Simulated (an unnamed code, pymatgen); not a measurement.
## Diffraction from MgZn2C2 with Cd in place of Zn

Space group P-3m1 (no. 164), a = 3.4581 Å, c = 5.5313 Å.

```csv
site,atom,x,y,z
2d,Zn,1/3,2/3,0.6551
1a,Mg,0,0,0
2d,C,1/3,2/3,0.2562
```

The structure is made up (other elements in a known structure type) and was relaxed with DFT (PBEsol) in that symmetry; it need not be stable.

Simulated with pymatgen: kinematic powder X-ray diffraction, neutral independent atoms without anomalous dispersion, Lorentz-polarisation factor of an unpolarised beam without monochromator; no thermal factor. In this Laue class inequivalent planes fall at the same angle; a line is named by one strong member, which may differ between radiations.

Radiation: Co Kα (mean) X-rays, λ = 1.79026 Å; lines of intensity 1 or more. Sites are counted in the order of the table. The series: Cd in place of Zn, at the fixed cell. At x = 0.5 the mixed sites hold 0.5 Zn, 0.5 Cd (multiplicity 2), and the other members scale with x.

Line positions don't change along the series; relative intensities do.

```
2θ (°)  hkl  x = 0    0.3    0.5
 18.63  001   28.3   32.7   35.0
 34.78  100   20.3   22.0   22.9
 37.77  002    4.0    4.1    4.2
 39.74  101  100.0  100.0  100.0
 52.28  012   66.2   64.0   62.9
 58.09  003   13.4   12.8   12.4
 62.35  110   40.0   37.3   35.9
 65.69  111    6.0    6.9    7.4
 69.52  013    6.2    6.5    6.7
 73.42  200    2.1    2.3    2.4
 75.26  112    2.5    2.7    2.8
 76.53  021   15.3   15.3   15.3
 85.65  202   15.8   15.4   15.3
 90.42  113   23.8   22.9   22.5
 90.96  104    9.9    9.8    9.7
100.72  203    2.7    3.0    3.1
104.52  210    2.1    2.4    2.6
107.64  211   17.3   17.6   17.8
111.97  114    2.8    3.6    4.0
```

Among lines that reach an intensity of 2 and stay in both lists, at x = 0.5 114 rises most in proportion (2.8 to 4.0) and 110 falls most (40.0 to 35.9). Each list is scaled to its own strongest line, so a change of that line moves all others; ratios of lines are what counts.

The contrast between Zn and Cd is 18 electrons for X-rays and 0.81 fm for neutrons (5.68 and 4.87 fm).

Q: Read x from I(114) = 3.83, I(110) = 36.56.

The ratio I(114)/I(110) runs 0.071 at 0, 0.097 at 0.3, 0.113 at 0.5. The sample's 0.105 interpolates to 0.405 on a logarithmic scale of the ratio; the value used was 0.4.

Measured cost of this study's runs, whether or not they are used above (MgZn2C2), all on 4 threads of Arm Neoverse V2, shared host:

| program | run | level | atoms | k-mesh | cutoff | runs | wall time |
| --- | --- | --- | --- | --- | --- | --- | --- |
| pymatgen | X-ray powder pattern | – | – | – | – | 4 | 1.1 s each |
| unnamed code | cell relaxation | PBEsol | 5 | 9×9×5 | 420 eV | 1 | 11 s |

[Logs are printed without paths, hosts, clocks, repeated set-up lines and the standing remarks that a program may print on its own settings, such as how far it seeks lower states.]

[A formula made up here can match a known compound.]
